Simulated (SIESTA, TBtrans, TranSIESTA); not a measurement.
**Transport through 3 layers of MgO(001) between Au(100) leads**

How does 3 layers of MgO(001) between Au(100) leads carry current as the voltage rises? The current runs along the third cell vector; the first and last atoms are layers of the leads.

Calculated with SIESTA 5.4.2, TranSIESTA 5.4.2 and TBtrans 5.4.2; PBE, numerical atomic orbitals (DZP), PseudoDojo norm-conserving files converted to PSML; Green functions with half-infinite leads, in the first sound run; inputs show where later runs differ.

### 1. The starting structure

The cell holds 19 atoms: 13 Au, 3 O and 3 Mg. Cell: a = 2.949 Å, b = 2.949 Å, c = 34.460 Å, α = 90.0°, β = 90.0°, γ = 90.0°. Regions: left electrode layer, 4 atoms (4 Au); scattering region, 11 atoms (5 Au, 3 O and 3 Mg); right electrode layer, 4 atoms (4 Au). The structure's axis is c.

Structure file:

```xyz
19
Lattice="2.9486 0.0000 0.0000 0.0000 2.9486 0.0000 0.0000 0.0000 34.4600" Properties=species:S:1:pos:R:3 pbc="T T T"
Au    0.0000    0.0000    1.0425
Au    1.4743    1.4743    3.1275
Au    0.0000    0.0000    5.2125
Au    1.4743    1.4743    7.2975
Au    0.0000    0.0000    9.3825
Au    1.4743    1.4743   11.4675
O     1.4743    1.4743   14.0675
Mg    0.0000    0.0000   14.0675
O     0.0000    0.0000   16.1875
Mg    1.4743    1.4743   16.1875
O     1.4743    1.4743   18.3075
Mg    0.0000    0.0000   18.3075
Au    1.4743    1.4743   20.9075
Au    0.0000    0.0000   22.9925
Au    1.4743    1.4743   25.0775
Au    0.0000    0.0000   27.1625
Au    1.4743    1.4743   29.2475
Au    0.0000    0.0000   31.3325
Au    1.4743    1.4743   33.4175
```

### 2. The electrode

The half-infinite leads enter through self-energies, which come from the Hamiltonian of one bulk principal layer. This run also gives the lead's Fermi level, to which the junction is matched.

File ELEC.fdf:

```
SystemLabel ELEC
NumberOfAtoms 4
NumberOfSpecies 3
%block ChemicalSpeciesLabel
  1 79 Au
  2 8 O
  3 12 Mg
%endblock ChemicalSpeciesLabel
LatticeConstant 1.0 Ang
%block LatticeVectors
  2.948635 0.000000 0.000000
  0.000000 2.948635 0.000000
  0.000000 0.000000 8.340000
%endblock LatticeVectors
AtomicCoordinatesFormat Ang
%block AtomicCoordinatesAndAtomicSpecies
  0.000000 0.000000 1.042500 1
  1.474318 1.474318 3.127500 1
  0.000000 0.000000 5.212500 1
  1.474318 1.474318 7.297500 1
%endblock AtomicCoordinatesAndAtomicSpecies
XC.Functional GGA
XC.Authors PBE
PAO.BasisSize DZP
PAO.EnergyShift 0.01 Ry
PAO.SplitNorm 0.15
Mesh.Cutoff 300 Ry
ElectronicTemperature 300 K
Spin non-polarized
MaxSCFIterations 200
SCF.MustConverge true
SCF.DM.Tolerance 0.0001
SCF.H.Tolerance 0.001 eV
SCF.Mixer.Method Pulay
SCF.Mixer.Weight 0.05
SCF.Mixer.History 10
WriteMullikenPop 1
%block kgrid.MonkhorstPack
  10 0 0 0.0
  0 10 0 0.0
  0 0 12 0.0
%endblock kgrid.MonkhorstPack
Diag.ParallelOverK true
TS.HS.Save true
TS.DE.Save true
```

Command:

```
$ OMP_NUM_THREADS=1 mpirun -n 8 siesta ELEC.fdf > main.lead.out
```

Log:

```text
[set-up: chosen lines alone; mixer, timer, moment and ruler lines and repeats of a warning are left out throughout]
                           *  WELCOME TO SIESTA  *
reinit: Reading from file ELEC.fdf
reinit: System Label: ELEC
Semicore shell(s) with  8 electrons included in the valence for Au
Semicore shell(s) with  8 electrons included in the valence for Mg
%block PAO.Basis                 # Define Basis set
# WARNING: This information might be incomplete!
Au                    5                    # Species label, number of l-shells
 n=5   0   1                         # n, l, Nzeta
   2.437
   1.000
 n=6   0   2                         # n, l, Nzeta
   6.130      4.444
   1.000      1.000
 n=5   1   1                         # n, l, Nzeta
   2.867
   1.000
 n=6   1   1                         # n, l, Nzeta
   6.130
   1.000
 n=5   2   2                         # n, l, Nzeta
   4.668      3.122
   1.000      1.000
O                     2                    # Species label, number of l-shells
 n=2   0   2                         # n, l, Nzeta
   3.532      2.299
   1.000      1.000
 n=2   1   2 P   1                   # n, l, Nzeta, Polarization, NzetaPol
   4.300      2.782
   1.000      1.000
Mg                    4                    # Species label, number of l-shells
 n=2   0   1                         # n, l, Nzeta
   2.332
   1.000
 n=3   0   2                         # n, l, Nzeta
   7.124      5.248
   1.000      1.000
 n=2   1   1                         # n, l, Nzeta
   2.593
   1.000
 n=3   1   1                         # n, l, Nzeta
   7.124
   1.000
%endblock PAO.Basis
siesta: System type = bulk
initatomlists: Number of atoms, orbitals, and projectors:      4    76   100
redata: Spin configuration                          = none
redata: Mesh Cutoff                                 =   300.0000 Ry
redata: Max. number of SCF Iter                     =      200
Total number of electrons:    76.000000
siesta: k-grid: Number of k-points = 660
Attempting to read DM from file... Failed...
InitMesh: MESH = 32 x 32 x 90 = 92160
InitMesh: Mesh cutoff (required, used) =   300.000   321.851 Ry
[...]
iscf     Eharris(eV)        E_KS(eV)     FreeEng(eV)     dDmax    Ef(eV) dHmax(eV)
   scf:    1   -16092.784867   -16112.467434   -16112.471942  1.787945  0.631340 12.001559
   scf:    2   -16118.298302   -16115.436039   -16115.440260  0.102286  0.353362 10.620249
   scf:    3   -16130.434177   -16125.903196   -16125.906714  0.648263 -1.442355  0.136045
   scf:    4   -16125.871098   -16125.890259   -16125.893683  0.018762 -1.513485  0.258978
   scf:    5   -16125.912508   -16125.904945   -16125.908507  0.017784 -1.565467  0.027566
   scf:    6   -16125.903676   -16125.904481   -16125.908062  0.004289 -1.556071  0.050522
   scf:    7   -16125.905256   -16125.904973   -16125.908539  0.003198 -1.553857  0.006355
   scf:    8   -16125.904980   -16125.904977   -16125.908543  0.000300 -1.554951  0.000699
mix: Pulay -- inversion failed, > SVD [rank/size] 3 / 7
   scf:    9   -16125.904978   -16125.904977   -16125.908543  0.000038 -1.555093  0.000080
SCF Convergence by DM+H criterion
max |DM_out - DM_in|         :     0.0000380481
max |H_out - H_in|      (eV) :     0.0000799936
SCF cycle converged after 9 iterations
[...]
siesta: E_KS(eV) =           -16125.9050
[...]
Max    0.005074    constrained
[...]
siesta: Final energy (eV):
siesta:  Band Struct. =   -2503.349806
siesta:       Kinetic =    4621.134144
siesta:       Hartree =    2960.153385
siesta:         Edftu =       0.000000
siesta:       Eso     =       0.000000
siesta:    Ext. field =       0.000000
siesta:         Exch. =   -2668.231951
siesta:         Corr. =    -164.988900
siesta:     Bulk bias =       0.000000
siesta:   Exch.-corr. =   -2833.220852
siesta:  Ion-electron =  -11011.815154
siesta:       Ion-ion =   -9862.156501
siesta:       Ekinion =       0.000000
siesta: D3 dispersion =       0.000000
siesta:         Total =  -16125.904977
siesta:         Fermi =      -1.555093
[...]
WARNING: BASIS_ENTHALPY and BASIS_HARRIS_ENTHALPY files are deprecated. They will be removed in future releases.
[...]
Mulliken Atomic Populations:
Atom #   charge [q] valence [e]  Species
     1    -0.000000   19.000000  Au
     2     0.000000   19.000000  Au
     3    -0.000000   19.000000  Au
     4     0.000000   19.000000  Au
--------------------
 Total     0.000000
[...]
Job completed
Job completed
```

The job ended after 9.9 s (8 MPI ranks of Arm Neoverse N1, shared host; peak memory 1.3 GiB).

Numbers from this step:

| Property | Result |
| --- | --- |
| free energy | -16125.9085 eV |
| Fermi energy | -1.555 eV |
| orbitals | 76 |
| largest coupling past the next principal layer | 0 eV |

SIESTA lists orbital radii in bohr. The longest on the lead's atoms, 6.13 bohr, is 3.24 Å, so two such orbitals overlap up to 6.49 Å; the nearest atoms of layers two apart are 10.63 Å apart. The projectors of the pseudopotentials let the Hamiltonian reach a little farther than the overlap.

The open system couples each principal layer to its neighbours alone. The stored Hamiltonian has no element past the next layer.

(Part 1 of 5 ends here.)

[Logs are printed without paths, hosts, clocks, repeated set-up lines and the standing remarks that a program may print on its own settings, such as how far it seeks lower states.]

[Hosts, paths, dates, database ids (printed as entryN), source tags and the programs' standing remarks are cut or masked in the printed files.]

[The hand estimate by Mott's formula is printed only where it lies within 25 % of the full integral.]
